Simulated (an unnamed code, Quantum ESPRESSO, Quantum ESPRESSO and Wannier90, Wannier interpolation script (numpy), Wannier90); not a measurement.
## Berry curvature and Hall response of free-standing triangular Fe monolayer, spacing 2.52 A

How large a transverse current does the Berry curvature of free-standing triangular Fe monolayer, spacing 2.52 A drive, and how does it follow the filling?

Method: PBEsol, plane waves, spinors with spin–orbit coupling; Wannier interpolation, in Quantum ESPRESSO and Wannier90.

Most raw output is cut from this account.

## 1. The structure

The cell holds 1 atom: 1 Fe. Its edges and angles: a = 2.520 Å, b = 2.520 Å, c = 14.000 Å, α = 90.0°, β = 90.0°, γ = 120.0°. model lattice. Vacuum lies along c.

 

## 2. Self-consistent run

Without spin–orbit coupling the anomalous Hall conductivity of a collinear magnet vanishes, so the run uses two-component states. It also sets the energy scale for the windows of the Wannier step. With the coupling on, the direction of the moments lowers the symmetry and decides which components may be finite.

Starting order: parallel moments, majority spin along (0.00, 0.00, 1.00).

The input, scf.in:

```
&control
  calculation = 'scf', prefix = 'w', outdir = './tmp', pseudo_dir = './pseudo'
/
&system
  ibrav = 0, nat = 1, ntyp = 1
  ecutwfc = 77
  occupations = 'smearing', smearing = 'fd', degauss = 0.003675
  nbnd = 29
  noncolin = .true., lspinorb = .true.
  starting_magnetization(1) = 0.262, angle1(1) = 0.0000, angle2(1) = 0.0000
/
&electrons
  conv_thr = 1e-09, mixing_beta = 0.4, mixing_mode = 'plain', electron_maxstep = 100
/
CELL_PARAMETERS angstrom
 2.52000000 0.00000000 0.00000000
 -1.26000000 2.18238400 0.00000000
 0.00000000 0.00000000 14.00000000
ATOMIC_SPECIES
 Fe 1.0 Fe.upf
ATOMIC_POSITIONS crystal
 Fe 0.00000000 0.00000000 0.50000000
K_POINTS automatic
 9 9 1 0 0 0
```

Command:

```sh
OMP_NUM_THREADS=1 mpirun -n 2 pw.x -nk 2 -in scf.in > scf.out
```

Wall time 30 s (2 MPI ranks of Arm Neoverse V2, shared host); 60 s of CPU time.

Read from the output:

```yaml
fermi_energy: -1.084 eV
magnetization: 0, 0, 2.92 μB
absolute_magnetization: 2.98 μB
```

Spin moment in the sphere by atom:

```
atom  x (μB)  y (μB)  z (μB)  size
 Fe1    0.00    0.00    2.85  2.85
```

The run ends ferromagnetic, in the typed pattern.

## 3. States along a path

A path that lies mostly off the mesh serves as the test of the interpolation.

The input, bands.in:

```
&control
  calculation = 'bands', prefix = 'w', outdir = './tmp', pseudo_dir = './pseudo', verbosity = 'low'
/
&system
  ibrav = 0, nat = 1, ntyp = 1
  ecutwfc = 77
  occupations = 'smearing', smearing = 'fd', degauss = 0.003675
  nbnd = 29
  noncolin = .true., lspinorb = .true.
  starting_magnetization(1) = 0.262, angle1(1) = 0.0000, angle2(1) = 0.0000
/
&electrons
  conv_thr = 1e-09, mixing_beta = 0.4, mixing_mode = 'plain', electron_maxstep = 100, diago_full_acc = .true.
/
CELL_PARAMETERS angstrom
 2.52000000 0.00000000 0.00000000
 -1.26000000 2.18238400 0.00000000
 0.00000000 0.00000000 14.00000000
ATOMIC_SPECIES
 Fe 1.0 Fe.upf
ATOMIC_POSITIONS crystal
 Fe 0.00000000 0.00000000 0.50000000
K_POINTS crystal_b
4
 0.00000000 0.00000000 0.00000000 10
 0.50000000 -0.00000000 0.00000000 10
 0.33333333 0.33333333 0.00000000 10
 0.00000000 0.00000000 0.00000000 10
```

Command:

```sh
OMP_NUM_THREADS=1 mpirun -n 2 pw.x -nk 2 -in bands.in > bands.out
```

It took 54 s on 2 MPI ranks.

## 4. Non-self-consistent run

This interface needs every point of a uniform mesh, without symmetry, and many empty states for the outer window.

The input, nscf.in:

```
&control
  calculation = 'nscf', prefix = 'w', outdir = './tmp', pseudo_dir = './pseudo', verbosity = 'low'
/
&system
  ibrav = 0, nat = 1, ntyp = 1
  ecutwfc = 77
  occupations = 'smearing', smearing = 'fd', degauss = 0.003675
  nbnd = 89
  noncolin = .true., lspinorb = .true.
  starting_magnetization(1) = 0.262, angle1(1) = 0.0000, angle2(1) = 0.0000
  nosym = .true., noinv = .true.
/
&electrons
  conv_thr = 1e-09, mixing_beta = 0.4, mixing_mode = 'plain', electron_maxstep = 100, diago_full_acc = .true.
/
CELL_PARAMETERS angstrom
 2.52000000 0.00000000 0.00000000
 -1.26000000 2.18238400 0.00000000
 0.00000000 0.00000000 14.00000000
ATOMIC_SPECIES
 Fe 1.0 Fe.upf
ATOMIC_POSITIONS crystal
 Fe 0.00000000 0.00000000 0.50000000
K_POINTS crystal
36
 0.0000000000 0.0000000000 0.0000000000 0.02777778
 0.0000000000 0.1666666667 0.0000000000 0.02777778
 0.0000000000 0.3333333333 0.0000000000 0.02777778
 ... (the rest of the uniform mesh)
```

Command:

```sh
OMP_NUM_THREADS=1 mpirun -n 2 pw.x -nk 2 -in nscf.in > nscf.out
```

Elapsed: 4.6 min, on 2 MPI ranks; 9.1 min of CPU time.

## 5. The interface to Wannier90

Overlaps between neighbouring points give spreads and the position operator; the spin matrices serve the spin current.

The input, pw2wan.in:

```
&inputpp
  outdir = './tmp', prefix = 'w', seedname = 'w'
  write_mmn = .true., write_amn = .true., write_spn = .true., spn_formatted = .true.
/
```

Command:

```sh
OMP_NUM_THREADS=1 mpirun -n 2 pw2wannier90.x -in pw2wan.in > pw2wannier90.out
```

The job ended after 45 s (2 MPI ranks).

## 6. Another try

This run tests a mistake that is easy to make.

The input, w.win:

```
num_wann = 16
num_bands = 81
exclude_bands = 1-8
dis_win_max = 32.04
dis_froz_max = 1.92
dis_num_iter = 100
dis_conv_tol = 1e-7
dis_mix_ratio = 0.8
num_iter = 0
conv_tol = 1e-6
conv_window = 4
num_print_cycles = 50
guiding_centres = true
spinors = true
spn_formatted = true
write_u_matrices = true
begin projections
f=0.000000,0.000000,0.500000:s;p;d
end projections
begin unit_cell_cart
ang
 2.52000000 0.00000000 0.00000000
 -1.26000000 2.18238400 0.00000000
 0.00000000 0.00000000 14.00000000
end unit_cell_cart
begin atoms_frac
Fe 0.00000000 0.00000000 0.50000000
end atoms_frac
mp_grid = 6 6 1
begin kpoints
 0.0000000000 0.0000000000 0.0000000000
 0.0000000000 0.1666666667 0.0000000000
 0.0000000000 0.3333333333 0.0000000000
 ... (the rest of the uniform mesh)
end kpoints
```

Command:

```sh
OMP_NUM_THREADS=1 wannier90.x w > wannier90_bad.out
```

The input was rejected at the start.

The program's message: “w.amn has too many projections to be used without selecting a subset”

The fault put into the input: num_wann against the projections.

The number of functions must equal the number of projections that were written, unless a subset of them is selected.

## 7. Wannier90

The subspace is chosen for smoothness across the zone with the frozen states kept; with no localisation steps the functions are the projections of the trial orbitals on that subspace.

w.win: that of step 6 with these lines changed.

```diff
@@ -1,2 +1,2 @@
-num_wann = 16
+num_wann = 18
 num_bands = 81
```

Command:

```sh
OMP_NUM_THREADS=1 mpirun -n 2 wannier90.x w > wannier90.out
```

Numbers from this step:

```
gauge-invariant spread : 13.53 Å²
diagonal spread        : 6.05e-5 Å²
off-diagonal spread    : 10.07 Å²
total spread           : 23.61 Å²
```

## 8. Check of the interpolation

Before any sum the model is held against the path.

The input, w.win:

```
(the same file with)
geninterp = true
```

Command:

```sh
OMP_NUM_THREADS=1 postw90.x w > geninterp.out
```

Wannier model against the run's bands. The electronic bands at the labelled points (eV, zero at the Fermi level; # counts the bands kept):

```
  point     #5     #6     #7     #8     #9   #10   #11   #12
      Γ  -2.25  -1.33  -1.26  -0.27   0.02  0.30  0.33  0.41
halfway  -2.53  -1.47  -1.39  -0.47  -0.42  0.55  1.42  1.58
      M  -1.64  -0.95  -0.33   1.36   1.38  1.87  2.19  2.67
halfway  -1.61  -1.50  -0.71   0.52   0.85  1.44  3.51  4.85
      K  -2.10  -0.57  -0.53  -0.05   0.00  1.49  6.79  6.84
halfway  -2.29  -1.62  -0.70  -0.60  -0.48  0.69  1.37  1.93
      Γ  -2.25  -1.33  -1.26  -0.27   0.02  0.30  0.33  0.41
```

The same for DFT:

```
point     #5     #6     #7     #8    #9   #10   #11   #12
    Γ  -2.25  -1.33  -1.26  -0.27  0.02  0.30  0.33  0.41
    M  -1.64  -0.95  -0.33   1.36  1.38  1.87  2.19  2.67
    K  -2.10  -0.57  -0.53  -0.05  0.00  1.49  6.61  6.66
    Γ  -2.25  -1.33  -1.26  -0.27  0.02  0.30  0.33  0.41
```

This step gave:

```
miss along the path near the Fermi energy, r.m.s.  : 0.0405 eV
miss along the path near the Fermi energy, largest : 0.3108 eV
```

## 9. Hall conductivity by postw90

postw90 sums the same curvature point by point at zero temperature, here on a coarse mesh as a check of size and sign.

The input, w.win:

```
(the same file with)
berry = true
berry_task = ahc
berry_kmesh = 72 72 1
berry_curv_adpt_kmesh = 3
berry_curv_adpt_kmesh_thresh = 100
fermi_energy_min = -2.0842
fermi_energy_max = -0.0842
fermi_energy_step = 0.1
```

Command:

```sh
OMP_NUM_THREADS=1 mpirun -n 2 postw90.x w > ahc.out
```

T = 0 K, mesh [72, 72, 1]. The anomalous Hall conductivity, xy by shift of the Fermi energy, zero at the Fermi energy typed for the model:

```
shift of the Fermi energy (eV)  anomalous Hall conductivity, xy (e²/h)
                        -1.000                                  -0.829
                        -0.900                                  -0.936
                        -0.800                                   -2.67
                        -0.700                                  -0.791
                        -0.600                                  -0.486
                        -0.500                                   -0.24
                        -0.400                                   -0.25
                        -0.300                                   -0.28
                        -0.200                                  -0.313
                        -0.100                                  -0.609
                         0.000                                  -0.676
                         0.100                                  -0.424
                         0.200                                  -0.482
                         0.300                                   -1.09
                         0.400                                   -1.09
                         0.500                                  -0.506
                         0.600                                  -0.482
                         0.700                                  -0.298
                         0.800                                  -0.184
                         0.900                                  -0.161
                         1.000                                  -0.188
```

The scan is centred on the Fermi energy typed for the model. At zero temperature and on this coarse mesh it is a rough check: at zero shift it gives -0.676 against -1.076 from the script's dense sum.

## 10. Berry-phase sums

Now the model is summed over the zone. Several meshes show the convergence; the finer ones use the symmetry of the state to skip equivalent points.

A script takes Wannier90's subspace and gauge as they are, with no iterations of its own, and reads the exact spin matrices. Pairs of states closer than 0.02 eV are damped in the spin and orbital sums (the key broadening serves the optics alone). Meshes are rounded to multiples of the Wannier mesh, and the results are averaged over the point group, which imposes its zeros and equalities. The key l_leaves_out drops the listed p shells from the orbital operator. The cell holds 14.0 Å along the normal, vacuum included. Logs give S/cm of that cell; tables and results give the sheet's conductance, and components with a current or field along the normal have no meaning. The axis is that of the majority spin, which the programs print as a positive magnetization.

The input, berry.in:

```
seed = w
model = wannier90
reduce_mesh = true
fermi_energy = -1.08416
temperature = 300
threads = 2
electrons = 8
moments = -0.000 0.000 2.855
meshes = 72 72 1  162 162 1  240 240 1
outer_window = -7.31 32.04
frozen_window = -7.31 1.92
l_leaves_out = 2  # p shells of the metals
broadening = 0.2
plane = -0.5 -0.5 -0.0  1 0 0  0 1 0
plane_points = 61
node_window = 0.2
node_mesh = 14
```

Command:

```sh
python berry.py berry.in
```

It took 5.4 s on 2 threads; peak memory 0.2 GiB; 8.9 s of CPU time.

The model follows the run's bands within 1.5 eV of the Fermi energy to 40 meV r.m.s. and 311 meV at worst, inside the 50 and 400 meV that were set as limits.

On the meshes from coarse to fine the Hall conductance at 300 K reads -0.943, -1.024 and -1.076 e²/h. The last step changes it by about 5 %, in the same direction as the step before and not much less, so it is still drifting.

On the meshes from coarse to fine the spin Hall component z:xy at 300 K reads -0.361, -0.389 and -0.387 (hbar/e) e²/h. The last step changes it by under 1 %, so at the Fermi energy the sum has settled for this model.

T = 300 K, mesh [240, 240, 1]. Table of anomalous Hall conductivity, xy by shift of the Fermi energy, zero at the neutral filling:

```
shift of the Fermi energy (eV)  anomalous Hall conductivity, xy (e²/h)
                         -1.50                                  -0.381
                         -1.40                                  -0.654
                         -1.35                                  -0.811
                         -1.25                                  -0.457
                         -1.20                                  -0.332
                         -1.10                                  -0.457
                         -1.00                                  -0.993
                         -0.95                                   -1.75
                         -0.85                                   -2.28
                         -0.75                                   -2.15
                         -0.70                                   -1.79
                         -0.60                                  -0.598
                         -0.55                                  -0.266
                         -0.45                                  -0.267
                         -0.35                                  -0.267
                         -0.30                                  -0.273
                         -0.20                                  -0.315
                         -0.10                                   -0.55
                         -0.05                                  -0.858
                          0.00                                   -1.07
                          0.05                                  -0.927
                          0.10                                  -0.581
                          0.20                                   -0.67
                          0.30                                   -1.05
                          0.35                                   -1.07
                          0.45                                  -0.803
                          0.55                                  -0.533
                          0.60                                  -0.676
                          0.70                                  -0.456
                          0.75                                  -0.278
                          0.85                                   -0.18
                          0.95                                  -0.206
                          1.00                                  -0.331
                          1.10                                  -0.371
                          1.20                                  -0.269
                          1.25                                  -0.295
                          1.35                                  -0.232
                          1.40                                  -0.033
                          1.50                                  -0.049
```

[end of part 1 of 2]

[Logs and program files are shortened in this print: banners, set-up blocks, solver, clock and traceback lines can be left out without a mark of their own.]

[Logs are printed without paths, hosts, clocks, repeated set-up lines and the standing remarks that a program may print on its own settings, such as how far it seeks lower states.]

[Hosts, paths, dates, database ids (printed as entryN), source tags and the programs' standing remarks are cut or masked in the printed files.]

[Where a cell is said to come from a database of computed structures, the database is the Materials Project.]

[Lattice constants of own cells that a recipe calls measured were typed without a cited source.]

[This study's Quantum ESPRESSO runs used version 7.5.]
